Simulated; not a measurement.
# Elastic response of random alloy of the zinc-blende GaP-InP line, x = 0.5 (64 atoms), part 2 of 3

Aim: relax random alloy of the zinc-blende GaP-InP line, x = 0.5 (64 atoms), then change its volume and shape to read moduli from the stress.

Kohn-Sham DFT, LDA, PAW (set soft_2), plane waves.

The cell: 16 In, 32 P and 16 Ga. The Brillouin zone is sampled at Γ only.

So far. Step 2 (Single point at the start): The r.m.s. force at the start is 0.56 eV/Å. Step 3 (Cell and atoms relaxed): The relaxation converged after 4 steps, with a largest force component of 0.011 eV/Å.

### 5. Volume -3 %

The relaxed cell is scaled evenly and the atoms are relaxed again; the stress at the end gives one point of P(V).

input.yaml

```yaml
crystal:
  lattice:
    - [11.11812, 0.00068, -0.00047]
    - [0.00068, 11.1195, -0.00107]
    - [-0.00047, -0.00107, 11.10837]
  atoms:
    [... the 64 atom lines of step 4 ...]
kpoints:
  mp_grid: { grid: [1, 1, 1] }
hamiltonian:
  xc: lda
scf:
  occupations: { method: fermi_dirac, width: 0.05 }
output:
  forces: true
  eigenvalues: true
  stress: true
relax:
  f_tol: 0.05
  max_steps: 70
```

On the command line:

```console
dft run input.yaml --threads 4 --pin off --max-ram 8192MiB --backend cpu --events-out ev --progress --plain --runs-dir out
```

Numbers of over 12 decimals in the logs are rounded to 6 here.

What it wrote:

```text
Warning: output.stress: scf.convergence.dr2_threshold = 1e-7 eV (the SCF's general default) is looser than the 6.4e-9 eV advised for a printed stress (1e-10 eV for each atom of the cell: 64). What an SCF threshold leaves in a stress goes as its square root, and in the free energy as the threshold itself, and one threshold admits the most on a small cell: [...]
[...]
Crystal: 64 atoms, lattice volume = 1373.305 Å³
Basis set: ecut = 420 eV, 26919 PW (Γ)
Bands: 352, of which v1, the nominal top of the filled ones, is band 288 counted from 1 (287 counted from 0)
Symmetry: 1 space group operations
[...]
k-points: 1
[...]
SCF iter   1: F=—  HF=-169870.851881 eV  |F-HF|=—  |Δ(HF+E_count)|=         —  Δρ=6.12e-3  dr2=3.43e-1  ethr=1.77e-3  ⟨swp⟩=8.0  Hψ=1642  notcnv=0  defer=16
[...]
SCF iter   5: F=—  HF=-169870.690380 eV  |F-HF|=—  |Δ(HF+E_count)|=   3.74e-4  Δρ=6.69e-5  dr2=8.11e-5  ethr=1.12e-7  ⟨swp⟩=2.0  Hψ=593  notcnv=0  defer=47
SCF iter   6: F=-169870.690387 eV  HF=-169870.690386 eV  |F-HF|=1.35e-6  |Δ(HF+E_count)|=   5.82e-6  Δρ=2.07e-5  dr2=8.86e-6  ethr=1.09e-8  ⟨swp⟩=18.0  Hψ=1953  notcnv=0
SCF 1 converged in 6 iterations: F = -169870.690387 eV  dr2 = 8.86e-6
[...]
relax step   1: F+E_penalty+E_count = -169870.69038713 eV  Δ(F+E_penalty+E_count) = +0.000e0 eV  max|allowed force component| = 5.359e-2 eV/Å  Δτ_max = 0.0000 Å  (6 SCF iters, dr2 threshold 6.25e-5 eV, accepted)
[...]
SCF iter   1: F=—  HF=-169870.694374 eV  |F-HF|=—  |Δ(HF+E_count)|=         —  Δρ=3.06e-4  dr2=8.09e-4  ethr=1.34e-7  ⟨swp⟩=3.0  Hψ=1097  notcnv=0  defer=47
[...]
SCF iter   5: F=—  HF=-169870.693255 eV  |F-HF|=—  |Δ(HF+E_count)|=   6.16e-7  Δρ=4.40e-6  dr2=3.20e-7  ethr=3.14e-10  ⟨swp⟩=3.0  Hψ=628  notcnv=0  defer=47
SCF iter   6: F=-169870.693255 eV  HF=-169870.693255 eV  |F-HF|=6.55e-9  |Δ(HF+E_count)|=   5.62e-8  Δρ=1.34e-6  dr2=3.35e-8  ethr=1.74e-11  ⟨swp⟩=13.0  Hψ=1627  notcnv=0
SCF 2 converged in 6 iterations: F = -169870.693255 eV  dr2 = 3.35e-8
relax step   2: F+E_penalty+E_count = -169870.69325472 eV  Δ(F+E_penalty+E_count) = -2.868e-3 eV  max|allowed force component| = 1.559e-2 eV/Å  Δτ_max = 0.0069 Å  (6 SCF iters, accepted)
SCF converged after 6 iterations
Free energy (F): -169870.693255 eV
[...]
Internal energy: -169870.693198 eV  (E = F + TS)
E sigma→0 (E₀):  -169870.693226 eV
Entropy (-TS):   -0.000057 eV (-0.001 meV/atom)
Fermi energy:    8.175848 eV
[...]
Σ components = -169870.693255   (vs F -169870.693255, Δ=0.00e0)
--- Forces (eV/Å), atoms counted from 1 ---
  atom   1  In    -0.00336415    -0.00315482    -0.00387643
  atom   2  P     -0.00330370     0.00409361     0.00342763
  atom   3  Ga     0.00096110     0.00270518    -0.00674689
  atom   4  P      0.00030664    -0.00467259     0.00318595
[...]
atom  64  P     -0.00139446    -0.00097583    -0.00031029
  max |Σ_I F_I| component: 1.04e-4 eV/Å
--- Stress (GPa, compression-positive) ---
        2.596269       0.016757       0.001298
        0.016757       2.599573       0.009489
        0.001298       0.009489       2.596689
  P = ⅓ Tr σ = 2.5975 GPa (25.975 kbar)
--- Band table (eV) ---
[...]
--- Relaxed structure (2 steps of the walk, 2 accepted, 0 SCFs on fresh bases) ---
  F+E_penalty+E_count = -169870.69325472 eV   max|allowed force component| = 1.559e-2 eV/Å
  atoms:
    - { symbol: In, position: [0.00646706, 0.00468638, 0.0029784] }
    - { symbol: P, position: [0.131128, 0.134696, 0.136306] }
    - { symbol: Ga, position: [0.00321539, 0.254519, 0.253665] }
    - { symbol: P, position: [0.119277, 0.366559, 0.384932] }
[...]
- { symbol: P, position: [0.877174, 0.875481, 0.624790] }
```

Run time: 56 s. Hardware: 4 threads of Arm Neoverse N1, shared host; peak memory 1.6 GiB.

The program notes that the SCF threshold is loose for the stress.

The relaxation converged after 2 steps, 0.00287 eV below its start, with a largest force component of 0.016 eV/Å.

Volume -3 %: the energy stands 0.329 eV above that of the reference, at a pressure of 2.60 GPa.

### 6. Volume +3 %

The relaxed cell is scaled to another volume.

input.yaml, the sections that differ from step 5:

```yaml
crystal:
  lattice:
    - [11.34279, 0.0007, -0.00047]
    - [0.0007, 11.34419, -0.00109]
    - [-0.00047, -0.00109, 11.33284]
  atoms:
    [... the 64 atom lines of step 4 ...]
# kpoints, hamiltonian, scf, output, relax: as in step 5
```

What it wrote:

```text
[...]
Crystal: 64 atoms, lattice volume = 1458.251 Å³
Basis set: ecut = 420 eV, 28425 PW (Γ)
Bands: 352, of which v1, the nominal top of the filled ones, is band 288 counted from 1 (287 counted from 0)
Symmetry: 1 space group operations
[...]
k-points: 1
[...]
SCF iter   1: F=—  HF=-169870.898656 eV  |F-HF|=—  |Δ(HF+E_count)|=         —  Δρ=5.90e-3  dr2=3.75e-1  ethr=1.77e-3  ⟨swp⟩=8.0  Hψ=1556  notcnv=0  defer=12
[...]
SCF iter   5: F=—  HF=-169870.709915 eV  |F-HF|=—  |Δ(HF+E_count)|=   6.14e-4  Δρ=6.22e-5  dr2=7.97e-5  ethr=1.23e-7  ⟨swp⟩=2.0  Hψ=593  notcnv=0  defer=45
SCF iter   6: F=-169870.709928 eV  HF=-169870.709926 eV  |F-HF|=1.21e-6  |Δ(HF+E_count)|=   1.19e-5  Δρ=2.18e-5  dr2=9.52e-6  ethr=1.09e-8  ⟨swp⟩=18.0  Hψ=1988  notcnv=0
SCF 1 converged in 6 iterations: F = -169870.709928 eV  dr2 = 9.52e-6
[...]
relax step   1: F+E_penalty+E_count = -169870.70992765 eV  Δ(F+E_penalty+E_count) = +0.000e0 eV  max|allowed force component| = 5.157e-2 eV/Å  Δτ_max = 0.0000 Å  (6 SCF iters, dr2 threshold 6.25e-5 eV, accepted)
[...]
SCF iter   1: F=—  HF=-169870.713922 eV  |F-HF|=—  |Δ(HF+E_count)|=         —  Δρ=3.18e-4  dr2=9.70e-4  ethr=1.63e-7  ⟨swp⟩=3.0  Hψ=1015  notcnv=0  defer=47
[...]
SCF iter   5: F=—  HF=-169870.712588 eV  |F-HF|=—  |Δ(HF+E_count)|=   7.33e-7  Δρ=4.66e-6  dr2=3.92e-7  ethr=4.04e-10  ⟨swp⟩=3.0  Hψ=612  notcnv=0  defer=47
SCF iter   6: F=-169870.712588 eV  HF=-169870.712588 eV  |F-HF|=1.46e-8  |Δ(HF+E_count)|=   9.05e-8  Δρ=1.52e-6  dr2=5.86e-8  ethr=1.74e-11  ⟨swp⟩=15.0  Hψ=1667  notcnv=0
SCF 2 converged in 6 iterations: F = -169870.712588 eV  dr2 = 5.86e-8
relax step   2: F+E_penalty+E_count = -169870.71258828 eV  Δ(F+E_penalty+E_count) = -2.661e-3 eV  max|allowed force component| = 1.281e-2 eV/Å  Δτ_max = 0.0069 Å  (6 SCF iters, accepted)
SCF converged after 6 iterations
Free energy (F): -169870.712588 eV
[...]
Internal energy: -169870.711499 eV  (E = F + TS)
E sigma→0 (E₀):  -169870.712043 eV
Entropy (-TS):   -0.001090 eV (-0.017 meV/atom)
Fermi energy:    7.225696 eV
[...]
Σ components = -169870.712588   (vs F -169870.712588, Δ=0.00e0)
--- Forces (eV/Å), atoms counted from 1 ---
  atom   1  In    -0.00327341     0.00462535     0.00757254
  atom   2  P      0.00521780     0.00032050    -0.01027268
  atom   3  Ga     0.00033083     0.00462882     0.01100083
  atom   4  P     -0.00937704     0.00130969    -0.00337607
[...]
atom  64  P      0.00075003     0.00873538    -0.00005670
  max |Σ_I F_I| component: 2.47e-5 eV/Å
--- Stress (GPa, compression-positive) ---
       -2.249938       0.013810       0.005975
        0.013810      -2.247819       0.001552
        0.005975       0.001552      -2.247673
  P = ⅓ Tr σ = -2.2485 GPa (-22.485 kbar)
--- Band table (eV) ---
[...]
--- Relaxed structure (2 steps of the walk, 2 accepted, 0 SCFs on fresh bases) ---
  F+E_penalty+E_count = -169870.71258828 eV   max|allowed force component| = 1.281e-2 eV/Å
  atoms:
    - { symbol: In, position: [0.00656724, 0.00458667, 0.00252468] }
    - { symbol: P, position: [0.130794, 0.134359, 0.135917] }
    - { symbol: Ga, position: [0.0029799, 0.254562, 0.253757] }
    - { symbol: P, position: [0.119378, 0.366749, 0.384550] }
[...]
- { symbol: P, position: [0.877198, 0.875281, 0.624724] }
```

The job ended after 56 s (4 threads; peak memory 1.7 GiB).

The relaxation converged after 2 steps, 0.00266 eV below its start, with a largest force component of 0.013 eV/Å.

Volume +3 %: the energy stands 0.310 eV above that of the reference, at a pressure of -2.25 GPa.

### 7. Volume -6 %

The relaxed cell is scaled to another volume.

Input and log are left out; they have the form of those shown for this kind of step.

Elapsed: 56 s, on 4 threads of Arm Neoverse N1, shared host; peak memory 1.5 GiB; 3.6 min of CPU time.

The relaxation converged after 2 steps, 0.0120 eV below its start, with a largest force component of 0.035 eV/Å.

Volume -6 %: the energy stands 1.42 eV above that of the reference, at a pressure of 5.70 GPa.

### 8. Volume +6 %

The relaxed cell is scaled to another volume.

Input and log are left out; they have the form of those shown for this kind of step.

It took 58 s on 4 threads of Arm Neoverse N1, shared host; peak memory 1.7 GiB.

The relaxation converged after 2 steps, 0.00890 eV below its start, with a largest force component of 0.025 eV/Å.

Volume +6 %: the energy stands 1.16 eV above that of the reference, at a pressure of -4.13 GPa.

### 9. Volume -10 %

The relaxed cell is scaled to another volume.

Input and log are left out; they have the form of those shown for this kind of step.

The job ended after 80 s (4 threads of Arm Neoverse N1, shared host; peak memory 1.5 GiB; 5.1 min of CPU time).

The relaxation converged after 3 steps, 0.0396 eV below its start, with a largest force component of 0.013 eV/Å.

Volume -10 %: the energy stands 4.28 eV above that of the reference, at a pressure of 10.7 GPa.

### 10. Stretched by 1 % along x

The relaxed cell is strained along x alone, which gives the stiffness along x and its coupling to y and z.

input.yaml, the sections that differ from step 6:

```yaml
crystal:
  lattice:
    - [11.3439, 0.00069, -0.00047]
    - [0.0007, 11.23297, -0.00108]
    - [-0.00047, -0.00108, 11.22173]
  atoms:
    [... the 64 atom lines of step 4 ...]
# kpoints, hamiltonian, scf, output, relax: as in step 6
```

What it wrote:

```text
[...]
Crystal: 64 atoms, lattice volume = 1429.937 Å³
Basis set: ecut = 420 eV, 27959 PW (Γ)
Bands: 352, of which v1, the nominal top of the filled ones, is band 288 counted from 1 (287 counted from 0)
Symmetry: 1 space group operations
[...]
k-points: 1
[...]
SCF iter   1: F=—  HF=-169871.155966 eV  |F-HF|=—  |Δ(HF+E_count)|=         —  Δρ=5.94e-3  dr2=3.63e-1  ethr=1.77e-3  ⟨swp⟩=8.0  Hψ=1561  notcnv=0  defer=12
[...]
SCF iter   6: F=-169870.968469 eV  HF=-169870.968468 eV  |F-HF|=1.21e-6  |Δ(HF+E_count)|=   1.03e-5  Δρ=2.20e-5  dr2=9.46e-6  ethr=1.09e-8  ⟨swp⟩=17.0  Hψ=1986  notcnv=0
SCF 1 converged in 6 iterations: F = -169870.968469 eV  dr2 = 9.46e-6
[...]
relax step   1: F+E_penalty+E_count = -169870.96846884 eV  Δ(F+E_penalty+E_count) = +0.000e0 eV  max|allowed force component| = 2.215e-2 eV/Å  Δτ_max = 0.0000 Å  (6 SCF iters, dr2 threshold 6.25e-5 eV, accepted)
[...]
SCF iter   4: F=-169870.968470 eV  HF=-169870.968470 eV  |F-HF|=5.03e-8  |Δ(HF+E_count)|=   2.30e-8  Δρ=1.61e-6  dr2=3.73e-8  ethr=1.74e-11  ⟨swp⟩=6.0  Hψ=1402  notcnv=0
SCF 2 converged in 4 iterations: F = -169870.968470 eV  dr2 = 3.73e-8
relax step   2: F+E_penalty+E_count = -169870.96846979 eV  Δ(F+E_penalty+E_count) = -9.531e-7 eV  max|allowed force component| = 2.217e-2 eV/Å  Δτ_max = 0.0000 Å  (4 SCF iters, accepted)
SCF converged after 4 iterations
Free energy (F): -169870.968470 eV
[...]
Internal energy: -169870.968050 eV  (E = F + TS)
E sigma→0 (E₀):  -169870.968260 eV
Entropy (-TS):   -0.000419 eV (-0.007 meV/atom)
Fermi energy:    7.536230 eV
[...]
--- Forces (eV/Å), atoms counted from 1 ---
  atom   1  In     0.00641081     0.00046538    -0.00389091
  atom   2  P     -0.00699223    -0.00693568    -0.00934463
  atom   3  Ga     0.00158779     0.01422869     0.01804557
  atom   4  P     -0.00913138     0.00585564    -0.00819768
  atom   5  Ga     0.01113103    -0.00216585    -0.00204954
  atom   6  P      0.01545059     0.00503914    -0.00050878
  atom   7  Ga     0.00226952    -0.00010076     0.01902667
  atom   8  P      0.00425524     0.00392222     0.00164649
  atom   9  In    -0.01225780     0.00437617     0.01362050
  atom  10  P      0.00673965    -0.00698711    -0.01458754
  atom  11  Ga     0.00620087    -0.00939711     0.01176644
  atom  12  P     -0.00887655     0.00349341    -0.00847148
  atom  13  Ga    -0.01205195    -0.00020265     0.00728990
  atom  14  P      0.00715602    -0.00278748    -0.00723331
[...]
atom  63  In    -0.00651979     0.00704492     0.00282579
  atom  64  P      0.00300395    -0.00333798    -0.00055205
  max |Σ_I F_I| component: 1.73e-5 eV/Å
--- Stress (GPa, compression-positive) ---
       -1.214674       0.014148       0.004057
        0.014148      -0.619876       0.004903
        0.004057       0.004903      -0.620847
  P = ⅓ Tr σ = -0.8185 GPa (-8.185 kbar)
--- Band table (eV) ---
[...]
--- Relaxed structure (2 steps of the walk, 2 accepted, 0 SCFs on fresh bases) ---
  F+E_penalty+E_count = -169870.96846979 eV   max|allowed force component| = 2.217e-2 eV/Å
  atoms:
    - { symbol: In, position: [0.0065, 0.0046, 0.0027] }
    - { symbol: P, position: [0.13105, 0.134530, 0.13597] }
    - { symbol: Ga, position: [0.0031, 0.254380, 0.25361] }
    - { symbol: P, position: [0.119190, 0.366570, 0.38478] }
[...]
- { symbol: P, position: [0.877260, 0.875540, 0.62474] }
```

It took 49 s on 4 threads; peak memory 1.6 GiB; 3.1 min of CPU time.

The relaxation converged after 2 steps, 1.0e-6 eV below its start, with a largest force component of 0.022 eV/Å.

Stretched by 1 % along x: the energy stands 0.0541 eV above that of the reference, at a pressure of -0.818 GPa.

(Continued in part 3 of 3.)

[Logs are printed without paths, hosts, clocks, repeated set-up lines and the standing remarks that a program may print on its own settings, such as how far it seeks lower states.]

[Hosts, paths, dates, database ids (printed as entryN), source tags and the programs' standing remarks are cut or masked in the printed files.]
